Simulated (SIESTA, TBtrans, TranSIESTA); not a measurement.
# Green-function transport: 1,2-ethanedithiolate between two Na chains (relaxed at zero bias, lead layers held), part 3 of 4

Aim: the current through 1,2-ethanedithiolate between two Na chains (relaxed at zero bias, lead layers held) as the bias grows, with the potential solved under bias. The current runs along the third cell vector; the first and last atoms are layers of the leads.

SIESTA 5.4.2, TranSIESTA 5.4.2 and TBtrans 5.4.2; PBE, numerical atomic orbitals (DZP), PseudoDojo norm-conserving files converted to PSML; Green functions with half-infinite leads (the session's first sound run).

So far. Step 3 (The electrode): SIESTA lists orbital radii in bohr. The longest on the lead's atoms, 8.81 bohr, is 4.66 Å, so two such orbitals overlap up to 9.32 Å; the nearest atoms of layers two apart are 13.20 Å apart. The projectors of the pseudopotentials let the Hamiltonian reach a little farther than the overlap. Step 4 (Self-consistent junction, 0 V): The open region is not held to a fixed charge; it ends 0.036 electron over neutrality, which can shift levels.

**5. T(E) at 0 V**

This step: PBE, numerical atomic orbitals (DZP), PseudoDojo norm-conserving files converted to PSML; open system by non-equilibrium Green functions (TBtrans 5.4.2).

T(E) comes from the Green function of the saved Hamiltonian with both leads attached, energy by energy.

TBT.fdf reads:

```
TS.Voltage 0 eV
%block TBT.k
  1 0 0 0.0
  0 1 0 0.0
  0 0 1 0.0
%endblock TBT.k
%block TBT.Contour.line
  from -2.0125 eV to 2.0125 eV
  delta 0.025 eV
  method mid-rule
%endblock TBT.Contour.line
TBT.T.Bulk true
TBT.DOS.Gf true
TBT.T.Eig 3
TBT.Elecs.Eta 0.0001 eV
TBT.DOS.A true
TBT.Current.Orb true
%include DEV.fdf
```

The run is started by

```
> OMP_NUM_THREADS=1 mpirun -n 4 tbtrans TBT.fdf > main.tbt0.out
```

What it wrote:

```text
[set-up: chosen lines alone; mixer, timer, moment and ruler lines and repeats of a warning are left out throughout]
                           *  WELCOME TO TBtrans  *
reinit: Reading from file TBT.fdf
reinit: System Label: DEV
tbt: Number of transport k-points = 1
tbt: Electronic temperature (reference)             =  300.0000 K
tbt: No applied bias
tbt:           >> Electrodes <<
tbt: >> Left
tbt:   Chemical shift                               =    0.000000 eV
tbt:   Electronic temperature                       =  300.000000 K
tbt:   Electrode self-energy imaginary Eta          =  0.1000E-03 eV
tbt: >> Right
tbt:   Chemical shift                               =    0.000000 eV
tbt:   Electronic temperature                       =  300.000000 K
tbt:   Electrode self-energy imaginary Eta          =  0.1000E-03 eV
ts:              >> TBtrans contour <<
 Left principal cell is perfect!
 Right principal cell is perfect!
Region (12): [A]-device
  [ 4 -- 15 ]
  [ 1 -- 3 ]
  [ 4 -- 5 ]
  [ 16 -- 18 ]
  [ 14 -- 15 ]
Region (4): [TRI] device region
tbt: [memory] sum of electrode and sparse: 527.016 kB
tbt: Estimated file size of DEV.TBT.nc: 5.450 MB
[...]
Currents (ensure entire Fermi function window):
Left -> Right, V [V] / I [A]:  0.00000     V /  0.00000     A
Left -> Right, V [V] / P [W]:  0.00000     V /  0.00000     W
```

The job ended after 0.86 s (4 MPI ranks of Arm Neoverse V1, shared host; peak memory 0.22 GiB).

Numbers from this step:

- transmission at the Fermi level: 0.003780
- open channels of the lead: 0.9995
- conductance: 0.003891 G₀
- thermopower: 52.03 μV/K

One spin; set to 0 where a lead has no channel. Table of transmission by energy, zero at the Fermi level:

```csv
energy (eV),transmission
-2.000,0
-1.900,0
-1.800,0
-1.700,0
-1.600,0
-1.500,0
-1.400,0
-1.300,0
-1.200,0
-1.100,0
-1.000,0
-0.900,0
-0.800,0.0928
-0.750,0.999
-0.700,0.601
-0.600,0.966
-0.500,0.115
-0.400,0.0200
-0.300,3.2e-4
-0.250,0.218
-0.200,0.0271
-0.100,0.0110
0.000,0.00378
0.100,0.00261
0.200,0.00170
0.300,0.00108
0.400,6.5e-4
0.500,3.6e-4
0.600,1.7e-4
0.700,5.4e-5
0.800,4.8e-6
0.900,6.2e-6
1.000,4.4e-5
1.100,1.1e-4
1.200,1.8e-4
1.300,2.5e-4
1.400,3.2e-4
1.500,3.6e-4
1.600,3.8e-4
1.700,3.7e-4
1.800,3.3e-4
1.900,3.9e-4
2.000,4.3e-4
```

Mulliken DOS an atom, one spin over height of the atomic layer and energy from the Fermi level.

log10 of the mean of each cell in states/eV; the least values stand at a floor. Values, 12 rows by 8 columns:
```
-0.3 -0.7 -1.8 -3.1 -3.1 -1.8 -0.7 -0.3
-0.8 -0.6 -1.6 -3.0 -3.0 -1.6 -0.6 -0.8
-0.9 -0.6 -1.5 -2.9 -2.9 -1.5 -0.6 -0.9
-0.8 -0.6 -1.4 -2.8 -2.8 -1.4 -0.6 -0.8
-0.6 -0.6 -1.2 -2.7 -2.7 -1.2 -0.6 -0.6
-0.4 -0.8 -1.1 -2.6 -2.6 -1.1 -0.8 -0.4
-0.3 -0.9 -0.1 -1.7 -1.7 -0.1 -0.9 -0.3
-0.5 -0.6  0.0 -1.5 -1.5  0.0 -0.6 -0.5
-0.5 -0.6  0.0 -1.3 -1.3  0.0 -0.6 -0.5
-4.3 -5.3 -4.8 -5.4 -5.4 -4.8 -5.3 -4.3
-4.3 -5.4 -5.2 -5.4 -5.4 -5.2 -5.4 -4.3
-4.3 -5.4 -5.4 -5.4 -5.4 -5.4 -5.4 -4.3
```
Columns: height of the atomic layer (Å) from 11.6 to 26.7 (not evenly spaced); rows upwards: energy from the Fermi level (eV) from -2 to 2.

One spin. Open channels of the lead against energy, zero at the Fermi level:

```csv
energy (eV),open channels of the lead
-0.900,4.2e-6
-0.800,0.999
-0.700,0.999
-0.600,0.999
-0.500,0.999
-0.400,0.999
-0.300,0.999
-0.200,0.999
-0.100,0.999
0.000,1.000
0.100,1.000
0.200,1.000
0.300,1.000
0.400,1.000
0.500,1.000
0.600,1.000
0.700,1.000
0.800,1.000
0.900,1.000
1.000,1.000
1.100,1.000
1.200,1.000
1.300,1.000
1.400,1.000
1.500,1.000
1.600,1.000
1.700,1.000
1.800,1.000
1.900,3.00
2.000,3.00
```

The density of states, device has structure finer than the step of the table below, so its rows give means over 0.2 eV, whole bins alone (the curve runs from -2 to 2 eV). Peaks (eV: height): -0.75: 13.8, -0.60: 8.17, -0.25: 10.3.

One spin; device region. The density of states, device by energy, zero at the Fermi level; means over each step:

```csv
energy (eV),"density of states, device (states/eV)"
-1.0,3.5e-4
-0.8,5.37
-0.6,5.31
-0.4,1.85
-0.2,3.90
0.0,1.64
0.2,1.28
0.4,1.18
0.6,1.07
0.8,0.971
1.0,0.898
1.2,0.853
1.4,0.823
1.6,0.783
1.8,0.973
```

Eigenchannel transmission against energy, zero at the Fermi level:

```csv
energy (eV),channel 1,channel 2,channel 3
-2.000,9.9e-14,1.3e-18,8.7e-19
-1.900,1.0e-13,1.3e-18,8.7e-19
-1.800,1.1e-13,2.0e-18,1.7e-18
-1.700,1.2e-13,2.2e-18,6.5e-19
-1.600,1.3e-13,3.9e-18,1.5e-18
-1.500,1.5e-13,1.1e-17,4.3e-19
-1.400,1.9e-13,2.8e-17,8.7e-19
-1.300,2.5e-13,5.7e-17,1.1e-18
-1.200,3.9e-13,1.0e-16,5.9e-18
-1.100,9.0e-13,7.0e-17,2.6e-18
-1.000,5.7e-12,6.2e-16,6.5e-18
-0.900,1.5e-9,1.7e-14,2.2e-18
-0.800,0.0928,4.7e-14,3.3e-17
-0.700,0.601,6.3e-14,5.2e-16
-0.600,0.966,8.3e-14,1.4e-16
-0.500,0.115,1.1e-13,2.4e-17
-0.400,0.0200,1.3e-13,5.0e-18
-0.300,3.2e-4,6.6e-12,1.6e-17
-0.200,0.0271,1.1e-12,2.4e-18
-0.100,0.0110,8.9e-12,1.5e-18
0.000,0.00378,5.1e-12,8.7e-19
0.100,0.00261,5.7e-13,2.2e-18
0.200,0.00170,2.0e-13,1.1e-18
0.300,0.00108,1.1e-13,8.7e-19
0.400,6.5e-4,8.5e-14,1.7e-18
0.500,3.6e-4,8.8e-14,6.5e-19
0.600,1.7e-4,1.3e-13,1.7e-18
0.700,5.4e-5,3.3e-13,1.3e-18
0.800,4.8e-6,3.3e-12,1.1e-18
0.900,6.2e-6,2.5e-12,8.7e-19
1.000,4.4e-5,3.5e-13,2.2e-18
1.100,1.1e-4,1.5e-13,1.7e-18
1.200,1.8e-4,8.9e-14,6.3e-18
1.300,2.5e-4,6.4e-14,2.2e-17
1.400,3.2e-4,5.0e-14,8.9e-17
1.500,3.6e-4,4.2e-14,4.3e-16
1.600,3.8e-4,3.8e-14,2.9e-15
1.700,3.7e-4,4.7e-14,2.5e-14
1.800,3.3e-4,2.4e-12,9.1e-13
1.900,3.7e-4,1.8e-5,6.1e-6
2.000,3.6e-4,5.6e-5,1.8e-5
```

The conductance is 0.00389 G0. By hand: With G0 = 2e²/h = 77.48 µS, G = 0.00389 × 77.48 µS = 0.301 µS, a resistance of 3.32 MΩ.

**6. Self-consistent junction under bias**

This step: PBE, numerical atomic orbitals (DZP), PseudoDojo norm-conserving files converted to PSML; open system by non-equilibrium Green functions (TranSIESTA 5.4.2).

The lower lead's level is set to +0.15 eV and the upper one's to -0.15 eV. The run starts from the density of the voltage before, since a large jump in bias often fails to converge.

DEV.fdf reads:

```
SystemLabel DEV
NumberOfAtoms 18
NumberOfSpecies 4
%block ChemicalSpeciesLabel
  1 11 Na
  2 16 S
  3 1 H
  4 6 C
%endblock ChemicalSpeciesLabel
LatticeConstant 1.0 Ang
%block LatticeVectors
  9.406386 0.000000 0.000000
  0.000000 9.000000 0.000000
  0.000000 0.000000 38.239336
%endblock LatticeVectors
AtomicCoordinatesFormat Ang
%block AtomicCoordinatesAndAtomicSpecies
  4.703193 4.500000 1.650000 1
  4.703193 4.500000 4.950000 1
  4.703193 4.500000 8.250000 1
  4.703777 4.496984 11.572322 1
  4.556748 4.406288 15.349647 1
  5.649952 5.486951 17.331360 2
  5.615146 3.350600 18.601114 3
  3.233962 4.245903 18.676882 3
  5.406955 4.428981 18.810187 4
  3.999431 4.571038 19.429143 4
  6.172424 4.754113 19.562443 3
  3.791241 5.649415 19.638215 3
  3.756432 3.513060 20.907968 2
  4.849641 4.593711 22.889691 1
  4.702609 4.503016 26.667013 1
  4.703193 4.500000 29.989336 1
  4.703193 4.500000 33.289336 1
  4.703193 4.500000 36.589336 1
%endblock AtomicCoordinatesAndAtomicSpecies
XC.Functional GGA
XC.Authors PBE
PAO.BasisSize DZP
PAO.EnergyShift 0.01 Ry
PAO.SplitNorm 0.15
Mesh.Cutoff 300 Ry
ElectronicTemperature 300 K
Spin non-polarized
MaxSCFIterations 120
SCF.MustConverge true
SCF.DM.Tolerance 0.002
SCF.H.Tolerance 0.03 eV
TS.SCF.DM.Tolerance 0.0001
TS.SCF.H.Tolerance 3.675e-04 Ry
SCF.Mixer.Method Pulay
SCF.Mixer.Weight 0.1
SCF.Mixer.History 4
WriteMullikenPop 1
%block kgrid.MonkhorstPack
  1 0 0 0.0
  0 1 0 0.0
  0 0 4 0.0
%endblock kgrid.MonkhorstPack
%block TS.Elecs
  Left
  Right
%endblock TS.Elecs
%block TS.Elec.Left
  HS ELEC.TSHS
  DM-init bulk
  chemical-potential Left
  semi-inf-direction -A3
  electrode-position 1
  bulk true
  Eta 0.0001 eV
  Out-of-core true
  tbt.Out-of-core false
%endblock TS.Elec.Left
%block TS.Elec.Right
  HS ELEC.TSHS
  DM-init bulk
  chemical-potential Right
  semi-inf-direction +A3
  electrode-position end -1
  bulk true
  Eta 0.0001 eV
  Out-of-core true
  tbt.Out-of-core false
%endblock TS.Elec.Right
%block TS.ChemPots
  Left
  Right
%endblock TS.ChemPots
%block TS.ChemPot.Left
  mu V/2
  contour.eq
    begin
      C-Left
      T-Left
    end
%endblock TS.ChemPot.Left
%block TS.Contour.C-Left
  part circle
  from -80.0 eV + V/2 to -10 kT + V/2
  points 40
  method g-legendre
%endblock TS.Contour.C-Left
%block TS.Contour.T-Left
  part tail
  from prev to inf
  points 10
  method g-fermi
%endblock TS.Contour.T-Left
%block TS.ChemPot.Right
  mu -V/2
  contour.eq
    begin
      C-Right
      T-Right
    end
%endblock TS.ChemPot.Right
%block TS.Contour.C-Right
  part circle
  from -80.0 eV - V/2 to -10 kT - V/2
  points 40
  method g-legendre
%endblock TS.Contour.C-Right
%block TS.Contour.T-Right
  part tail
  from prev to inf
  points 10
  method g-fermi
%endblock TS.Contour.T-Right
TS.Elecs.Neglect.Principal true
TS.Contours.Eq.Pole 2.5 eV
%block TS.Contours.nEq
  neq
%endblock TS.Contours.nEq
%block TS.Contour.nEq.neq
  part line
  from -|V|/2 - 5 kT to |V|/2 + 5 kT
  delta 0.02 eV
  method mid-rule
%endblock TS.Contour.nEq.neq
SaveElectrostaticPotential true
DM.UseSaveDM true
SolutionMethod transiesta
TS.Voltage 0.3 eV
TS.SCF.dQ.Converge false
TS.Contours.nEq.Eta 0.005 eV
```

The run is started by

```
> OMP_NUM_THREADS=1 mpirun -n 4 siesta DEV.fdf > main.scf0.3.out
```

What it wrote:

```text
[set-up: chosen lines alone; mixer, timer, moment and ruler lines and repeats of a warning are left out throughout]
                           *  WELCOME TO SIESTA  *
reinit: Reading from file DEV.fdf
reinit: System Label: DEV
Semicore shell(s) with  8 electrons included in the valence for Na
# WARNING: This information might be incomplete!
siesta: System type = slab
initatomlists: Number of atoms, orbitals, and projectors:     18   162   152
redata: Spin configuration                          = none
redata: Mesh Cutoff                                 =   300.0000 Ry
redata: Max. number of SCF Iter                     =      120
Total number of electrons:   114.000000
siesta: k-grid: Number of k-points = 3
ts: Voltage                                         =    0.3000 Volts
ts: Electronic temperature                          =  300.000000 K
ts: Solution method                                 =    BTD
ts:           >> Electrodes <<
ts: >> Left
ts:   Semi-infinite direction for electrode         = negative wrt. E3
ts:   Chemical shift                                =    0.150000 eV
ts:   Electronic temperature                        =  300.000000 K
ts:   Bulk H, S in electrode region                 =    T
ts: >> Right
ts:   Semi-infinite direction for electrode         = positive wrt. E3
ts:   Chemical shift                                =   -0.150000 eV
ts:   Electronic temperature                        =  300.000000 K
ts:   Bulk H, S in electrode region                 =    T
ts:            >> Residual contour <<
ts:    Number of poles                              =   16
ts:    Number of poles                              =   16
ts:          >> Equilibrium contour <<
ts:         >> non-Equilibrium contour <<
 Left principal cell is perfect!
 Right principal cell is perfect!
Attempting to read DM, EDM from TSDE file... Succeeded...
                     *  WELCOME TO TRANSIESTA  *
InitMesh: MESH = 100 x 96 x 400 = 3840000
InitMesh: Mesh cutoff (required, used) =   300.000   302.414 Ry
[...]
transiesta: Charge distribution, target =    114.00000
Total charge                  [Q]  :    114.03650
Device                        [D]  :     59.60838
Left                          [E1] :    26.67017
Left                 / device [C1] :     0.37897
Right                         [E2] :    26.67017
Right                / device [C2] :     0.37897
Other                         [O]  :      0.32983
Excess charge                [dQ]  :  3.64964E-02
ts-q:         D        E1        C1        E2        C2         dQ
ts-q:    59.110    26.670     0.392    26.670     0.330 -0.498E+00
[...]
iscf     Eharris(eV)        E_KS(eV)     FreeEng(eV)     dDmax    Ef(eV) dHmax(eV)
ts-scf:    1   -15542.367338   -15547.651450   -15547.651450  0.262015 -2.658753  7.292367
ts-q:    60.689    26.670     0.350    26.670     0.368  0.108E+01
ts-scf:    2   -15547.702574   -15552.689465   -15552.689465  0.526704 -2.658753  7.818713
[... further lines left out ...]
ts-scf:  118   -15550.149346   -15550.207094   -15550.207094  0.020707 -2.658753  0.126487
ts-q:    59.601    26.670     0.379    26.670     0.381  0.306E-01
ts-scf:  119   -15550.300596   -15550.253874   -15550.253874  0.018808 -2.658753  0.105616
ts-q:    59.606    26.670     0.379    26.670     0.381  0.360E-01
ts-scf:  120   -15550.554840   -15550.429563   -15550.429563  0.213949 -2.658753  0.269654
SCF_NOT_CONV: SCF did not converge in maximum number of steps (required).
[...]
Stopping Program from Node:    0
```

Run time: 2.2 min. Hardware: 4 MPI ranks; peak memory 1.3 GiB.

The run stopped without converging, so none of its numbers is a property of the system.

Under bias the cycle did not settle; smaller steps in voltage or gentler mixing are the usual cure. The sweep ends here.

**7. The open system under bias, case bias reversed, bias -0.3 V**

The bias is reversed, starting again from a zero-bias density: -0.3 V.

Edit DEV.fdf of step 6 so:

```diff
@@ -143,3 +143,3 @@
 SolutionMethod transiesta
-TS.Voltage 0.3 eV
+TS.Voltage -0.3 eV
 TS.SCF.dQ.Converge false
```

The run is started by

```
> OMP_NUM_THREADS=1 mpirun -n 4 siesta DEV.fdf > reverse.scf-0.3.out
```

What it wrote:

```text
[...]
initatomlists: Number of atoms, orbitals, and projectors:     18   162   152
siesta: k-grid: Number of k-points = 3
ts: Voltage                                         =   -0.3000 Volts
Attempting to read DM, EDM from TSDE file... Succeeded...
InitMesh: MESH = 100 x 96 x 400 = 3840000
[...]
iscf     Eharris(eV)        E_KS(eV)     FreeEng(eV)     dDmax    Ef(eV) dHmax(eV)
[...]
ts-scf:   74   -15550.314026   -15550.314266   -15550.314266  0.000585 -2.658753  0.001618
ts-q:    59.607    26.670     0.381    26.670     0.379  0.372E-01
[...]
ts-q:    59.607    26.670     0.381    26.670     0.379  0.372E-01
ts-scf:   77   -15550.315335   -15550.315208   -15550.315208  0.000098 -2.658753  0.000336
[...]
SCF Convergence by DM+H criterion
max |DM_out - DM_in|         :     0.0000982508
max |H_out - H_in|      (eV) :     0.0003357067
     Q(TS) - Q(dev)          :     0.0371752445
SCF cycle converged after 77 iterations
Total charge                  [Q]  :    114.03718
Excess charge                [dQ]  :  3.71752E-02
siesta:         Total =  -13415.059033
siesta:         Fermi =      -2.658753
dhscf: Vacuum level (max, mean) =    1.836671    0.399421 eV
Job completed
```

Run time: 90 s. Hardware: 4 MPI ranks; peak memory 1.3 GiB.

Electrostatic, mean over the points within 1.5 Å of the atoms' projections. Potential energy less that at 0 V, bias -0.3 V against z:

```csv
z (Å),"potential energy less that at 0 V, bias -0.3 V (eV)"
0,-0.150
1,-0.150
2,-0.149
3,-0.148
4,-0.148
5,-0.147
6,-0.146
7,-0.146
8,-0.145
9,-0.145
10,-0.148
11,-0.154
12,-0.158
13,-0.151
14,-0.132
15,-0.112
16,-0.0975
17,-0.0619
18,-0.0600
19,-0.00353
20,0.0653
21,0.128
22,0.146
23,0.147
24,0.149
25,0.150
26,0.151
27,0.150
28,0.150
29,0.150
30,0.149
31,0.149
32,0.149
33,0.149
34,0.149
35,0.150
36,0.150
37,0.150
38,0.151
```

The open region is not held to a fixed charge; it ends 0.037 electron over neutrality, which can shift levels.

**8. Transmission and current under bias, case bias reversed, bias -0.3 V**

This step: PBE, numerical atomic orbitals (DZP), PseudoDojo norm-conserving files converted to PSML; open system by non-equilibrium Green functions (TBtrans 5.4.2).

The transmission is formed anew from the Hamiltonian under bias, and the current is its integral weighted by the difference of the leads' Fermi functions.

Edit TBT.fdf of step 5 so:

```diff
@@ -1,2 +1,2 @@
-TS.Voltage 0 eV
+TS.Voltage -0.3 eV
 %block TBT.k
```

The run is started by

```
> OMP_NUM_THREADS=1 mpirun -n 4 tbtrans TBT.fdf > reverse.tbt-0.3.out
```

What it wrote:

```text
[set-up: chosen lines alone; mixer, timer, moment and ruler lines and repeats of a warning are left out throughout]
                           *  WELCOME TO TBtrans  *
reinit: Reading from file TBT.fdf
reinit: System Label: DEV
tbt: Number of transport k-points = 1
tbt: Electronic temperature (reference)             =  300.0000 K
tbt: Voltage                                        =   -0.3000 Volts
tbt:           >> Electrodes <<
tbt: >> Left
tbt:   Chemical shift                               =   -0.150000 eV
tbt:   Electronic temperature                       =  300.000000 K
tbt:   Electrode self-energy imaginary Eta          =  0.1000E-03 eV
tbt: >> Right
tbt:   Chemical shift                               =    0.150000 eV
tbt:   Electronic temperature                       =  300.000000 K
tbt:   Electrode self-energy imaginary Eta          =  0.1000E-03 eV
ts:              >> TBtrans contour <<
 Left principal cell is perfect!
 Right principal cell is perfect!
Region (12): [A]-device
  [ 4 -- 15 ]
  [ 1 -- 3 ]
  [ 4 -- 5 ]
  [ 16 -- 18 ]
  [ 14 -- 15 ]
Region (4): [TRI] device region
tbt: [memory] sum of electrode and sparse: 527.016 kB
tbt: Estimated file size of DEV.TBT.nc: 5.450 MB
[...]
Currents (ensure entire Fermi function window):
Left -> Right, V [V] / I [A]: -.300000     V / -.964125E-07 A
Left -> Right, V [V] / P [W]: -.300000     V / -.612077E-08 W
```

Run time: 0.83 s. Hardware: 4 MPI ranks; peak memory 0.23 GiB.

Numbers from this step:

| Property | Result |
| --- | --- |
| transmission at the Fermi level | 0.006584 |
| current | -1.93e-7 A, both spins |

One spin; bias -0.3 V; set to 0 where a lead has no channel. The transmission by energy, zero at the mean Fermi level:

```csv
energy (eV),transmission
-2.000,0
-1.900,0
-1.800,0
-1.700,0
-1.600,0
-1.500,0
-1.400,0
-1.300,0
-1.200,0
-1.100,0
-1.000,0
-0.900,0
-0.800,0
-0.700,0.0566
-0.600,0.168
-0.525,0.605
-0.500,0.542
-0.400,0.0593
-0.300,0.00247
-0.250,0.505
-0.200,0.0329
-0.100,0.0110
0.000,0.00658
0.100,0.00295
0.200,0.00204
0.300,0.00131
0.400,8.1e-4
0.500,4.6e-4
0.600,2.3e-4
0.700,8.7e-5
0.800,1.6e-5
0.900,7.9e-7
1.000,2.8e-5
1.100,8.3e-5
1.200,1.5e-4
1.300,2.2e-4
1.400,2.9e-4
1.500,3.3e-4
1.600,3.5e-4
1.700,3.7e-4
1.800,3.8e-4
1.900,3.7e-4
2.000,3.6e-4
```

The current is -0.193 μA for both spins, so I/V is 0.00830 G0. TBtrans prints one spin, half of that.

(Continued in part 4 of 4.)

[Logs are printed without paths, hosts, clocks, repeated set-up lines and the standing remarks that a program may print on its own settings, such as how far it seeks lower states.]

[Hosts, paths, dates, database ids (printed as entryN), source tags and the programs' standing remarks are cut or masked in the printed files.]

[The hand estimate by Mott's formula is printed only where it lies within 25 % of the full integral.]
